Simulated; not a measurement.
# Ag(111) / 2 × (2 Pt(111), 2 Ag(111)) / Ag(111): do interface resistances add?, part 2 of 2

Aim: resistance against the number of bilayers, first Ag(111) / 2 × (2 Pt(111), 2 Ag(111)) / Ag(111).

unnamed code; plane-wave DFT, PBE, PAW files; ballistic transport by layer matching (Landauer), zero bias; PAW set soft_1.

So far. Step 4 (With 4 films, bilayers 4): The conductance of the junction is 4.2e14 S/m², 4.7 % under the 4.4e14 S/m² of the last finished run, within the error estimates, leads' steps apart, of 7.9 and 8.4 %.

## (5) With 5 films, bilayers 5

The stack now holds 5 films; the k-mesh follows the cell, and the energies span -0.27 to 0.27 eV.

System of this step: Ag(111) / 5 × (2 Pt(111), 2 Ag(111)) / Ag(111). The cell holds 27 atoms: 17 Ag and 10 Pt. Cell: a = 2.889 Å, b = 2.889 Å, c = 60.963 Å, α = 90.0°, β = 90.0°, γ = 120.0°. It derives from Ag and Pt. Regions: lead, 9 atoms (9 Ag); films, 18 atoms (10 Pt and 8 Ag). The structure is stacked along c, and the current runs across the ab planes.

input.yaml

```yaml
crystal:
  lattice:
    - [2.8893797293, 0.0, 0.0]
    - [-1.4446898646, 2.5022762467, 0.0]
    - [0.0, 0.0, 60.9630892245]
  atoms:
    - { symbol: Ag, position: [0.0, 0.0, 0.0193491562] }
    - { symbol: Ag, position: [0.3333333333, 0.6666666667, 0.0580474686] }
    - { symbol: Ag, position: [0.6666666667, 0.3333333333, 0.0967457809] }
    - { symbol: Ag, position: [0.0, 0.0, 0.1354440933] }
    - { symbol: Pt, position: [0.3333333333, 0.6666666667, 0.171899684] }
    - { symbol: Pt, position: [0.6666666667, 0.3333333333, 0.2061125529] }
    - { symbol: Ag, position: [0.0, 0.0, 0.2425681436] }
    - { symbol: Ag, position: [0.3333333333, 0.6666666667, 0.281266456] }
[... 15 atom lines left out ...]
    - { symbol: Ag, position: [0.6666666667, 0.3333333333, 0.8645559067] }
    - { symbol: Ag, position: [0.0, 0.0, 0.9032542191] }
    - { symbol: Ag, position: [0.3333333333, 0.6666666667, 0.9419525314] }
    - { symbol: Ag, position: [0.6666666667, 0.3333333333, 0.9806508438] }
kpoints:
  mp_grid: { grid: [15, 15, 1] }
hamiltonian:
  xc: pbe
  pseudopotentials: { kind: paw, paw: { folder: soft_1 } }
scf:
  occupations: { method: fermi_dirac, width: 0.1 }
output:
  transmission:
    leads: [[0, 1]]
    kmesh: [28, 28]
    e_range: [-0.27, 0.27]
    de: 0.036
  write_potential: true
  write_density: true
  volumetric_format: npy
```

The run is started by

```
> dft run input.yaml --threads 4 --pin off --max-ram 8192MiB --backend cpu --events-out ev --progress --plain --runs-dir out
```

Run time: 3.2 min. Hardware: 4 threads of Intel Xeon Platinum 8259CL at 2.50GHz (Skylake/Cascade Lake), shared host; peak memory 4 GiB; 12 min of CPU time.

This step gave:

* free energy: -254286.5003 eV
* energy at zero smearing: -254286.1864 eV
* Fermi energy: 19.18 eV
* step of the lead's potential: 11.6 meV
* lead conductance per cell: 0.7872 G₀
* conductance of the junction: 4.08e14 S/m²
* junction conductance per cell: 0.3805 G₀
* estimated errors of the junction's conductance: 0, 2.3, 9.1, 17, 6 % (energy step, band edges, k-mesh, leads' steps, distance from neutral)
* area resistance that the stack adds (contact term taken off, spin by spin): 1.267 fΩ m²

Per spin. Table of transmission, zone mean by energy, zero at the Fermi level:

| energy (eV) | transmission, zone mean |
| --- | --- |
| -0.270 | 0.320 |
| -0.234 | 0.298 |
| -0.198 | 0.306 |
| -0.162 | 0.294 |
| -0.126 | 0.281 |
| -0.090 | 0.322 |
| -0.054 | 0.342 |
| -0.018 | 0.369 |
| 0.018 | 0.403 |
| 0.054 | 0.409 |
| 0.090 | 0.426 |
| 0.126 | 0.476 |
| 0.162 | 0.488 |
| 0.198 | 0.470 |
| 0.234 | 0.459 |
| 0.270 | 0.477 |

The conductance of the junction is 4.1e14 S/m², 3.1 % under the 4.2e14 S/m² of the last finished run, within the error estimates, leads' steps apart, of 8.4 and 9.1 %. The estimate from the leads' steps, 17 %, is larger still.

## (6) All levels side by side

Times are for 4 threads of Intel Xeon Platinum 8259CL at 2.50GHz (Skylake/Cascade Lake), shared host. The series side by side:

| no. | bilayers | area resistance that the stack adds (contact term taken off, spin by spin) (fΩ m²) | conductance of the junction (S/m²) | time | memory (GiB) |
| --- | --- | --- | --- | --- | --- |
| 1 | 2 | 0.9814 | 4.61e14 | 2 min | 1.6 |
| 2 | 3 | 1.080 | 4.42e14 | 92 s | 2.0 |
| 3 | 4 | 1.191 | 4.21e14 | 2.6 min | 3.2 |
| 4 | 5 | 1.267 | 4.08e14 | 3.2 min | 4.0 |

## (7) With 3 films

The same run once more with an input made wrong on purpose.

This step: plane-wave DFT, PBE, PAW files; ballistic transport by layer matching (Landauer), zero bias; changed: total_charge = -6, scf.max_iter = 100; PAW set soft_1.

System of this step: Ag(111) / 3 × (2 Pt(111), 2 Ag(111)) / Ag(111). The cell holds 18 atoms: 12 Ag and 6 Pt. Cell: a = 2.889 Å, b = 2.889 Å, c = 40.824 Å, α = 90.0°, β = 90.0°, γ = 120.0°. It derives from Ag and Pt. Regions: lead, 8 atoms (8 Ag); films, 10 atoms (6 Pt and 4 Ag). The structure is stacked along c, and the current runs across the ab planes. The cell carries charge −6.

input.yaml

```yaml
crystal:
  lattice:
    - [2.8893797293, 0.0, 0.0]
    - [-1.4446898646, 2.5022762467, 0.0]
    - [0.0, 0.0, 40.8243571406]
  atoms:
    - { symbol: Ag, position: [0.0, 0.0, 0.0288941313] }
    - { symbol: Ag, position: [0.3333333333, 0.6666666667, 0.0866823939] }
    - { symbol: Ag, position: [0.6666666667, 0.3333333333, 0.1444706564] }
    - { symbol: Ag, position: [0.0, 0.0, 0.202258919] }
    - { symbol: Pt, position: [0.3333333333, 0.6666666667, 0.2566981211] }
    - { symbol: Pt, position: [0.6666666667, 0.3333333333, 0.3077882626] }
    - { symbol: Ag, position: [0.0, 0.0, 0.3622274646] }
    - { symbol: Ag, position: [0.3333333333, 0.6666666667, 0.4200157272] }
    - { symbol: Pt, position: [0.6666666667, 0.3333333333, 0.4744549292] }
    - { symbol: Pt, position: [0.0, 0.0, 0.5255450708] }
    - { symbol: Ag, position: [0.3333333333, 0.6666666667, 0.5799842728] }
    - { symbol: Ag, position: [0.6666666667, 0.3333333333, 0.6377725354] }
    - { symbol: Pt, position: [0.0, 0.0, 0.6922117374] }
    - { symbol: Pt, position: [0.3333333333, 0.6666666667, 0.7433018789] }
    - { symbol: Ag, position: [0.6666666667, 0.3333333333, 0.797741081] }
    - { symbol: Ag, position: [0.0, 0.0, 0.8555293436] }
    - { symbol: Ag, position: [0.3333333333, 0.6666666667, 0.9133176061] }
    - { symbol: Ag, position: [0.6666666667, 0.3333333333, 0.9711058687] }
kpoints:
  mp_grid: { grid: [15, 15, 1] }
hamiltonian:
  xc: pbe
  pseudopotentials: { kind: paw, paw: { folder: soft_1 } }
scf:
  occupations: { method: fermi_dirac, width: 0.1 }
  max_iter: 100
output:
  transmission:
    leads: [[0, 1]]
    kmesh: [28, 28]
    e_range: [-0.27, 0.27]
    de: 0.036
  write_potential: true
  write_density: true
  volumetric_format: npy
total_charge: -6
```

It took 8 min on 4 threads; peak memory 7.5 GiB; 31 min of CPU time.

Residual by cycle:

cycle, log10 residual and a bar from the least value:
```
        1        3.7 ##############################
        2        3.3 #############################
        4        2.0 ##########################
        5        0.8 ######################
        6        0.0 ####################
        7       -1.1 #################
        9       -2.9 #############
       10       -3.5 ###########
       11       -4.2 #########
       12       -5.0 #######
       14       -6.8 ##
       15       -7.7
```

The run finished. A setting was moved off its sound value on purpose, so it serves as a test and not as the result.

The fault put into the input: a charge that the system can't hold (total_charge = -6).

Side by side:

| quantity | this run | sound run | difference |
| --- | --- | --- | --- |
| free energy (eV) | -166118.35 | -166235.00 | 117 |
| energy at zero smearing (eV) | -166118.25 | -166234.80 | 117 |
| Fermi energy (eV) | 19.961 | 18.983 | 0.978 |
| step of the lead's potential (meV) | 7.3 | 4 | 3.3 |
| ballistic conductance of the lead (S/m²) | 9.041e14 | 8.438e14 | 6.0e13 |
| lead conductance per cell (G₀) | 0.84366 | 0.78734 | 0.0563 |
| conductance of the junction (S/m²) | 4.779e14 | 4.416e14 | 3.6e13 |
| junction conductance per cell (G₀) | 0.44597 | 0.41203 | 0.0339 |
| area resistance that the stack adds (contact term taken off, spin by spin) (fΩ m²) | 0.98625 | 1.0796 | -0.0934 |

The two runs differ clearly in the step of the lead's potential: 7.3 meV against 4 meV.

## (8) What came out

| Item | Value |
| --- | --- |
| area resistance, 2 films | 0.981 fΩ m² |
| area resistance, 3 films | 1.08 fΩ m² |
| area resistance, 4 films | 1.19 fΩ m² |
| area resistance, 5 films | 1.27 fΩ m² |

**Reading.** The stack adds 0.98 fΩ m² with 2 films and 1.3 fΩ m² with 5. From 3 to 5 films it grows by 17 %, though no single step exceeds the two runs' error estimates together. The last film adds 0.076 fΩ m², against 0.49 per film at the start: coherent reflections don't add like series resistors. Atoms sit on ideal sites and aren't relaxed. Spin-orbit coupling is left out, which matters for Pt. The program's error estimates for the conductances, leads' steps apart, run from 6.1 to 9.1 %. Pt(111) is stretched by 4.2 % in plane to fit Ag(111), at its own atomic volume.

[Logs are printed without paths, hosts, clocks, repeated set-up lines and the standing remarks that a program may print on its own settings, such as how far it seeks lower states.]

[Hosts, paths, dates, database ids (printed as entryN), source tags and the programs' standing remarks are cut or masked in the printed files.]
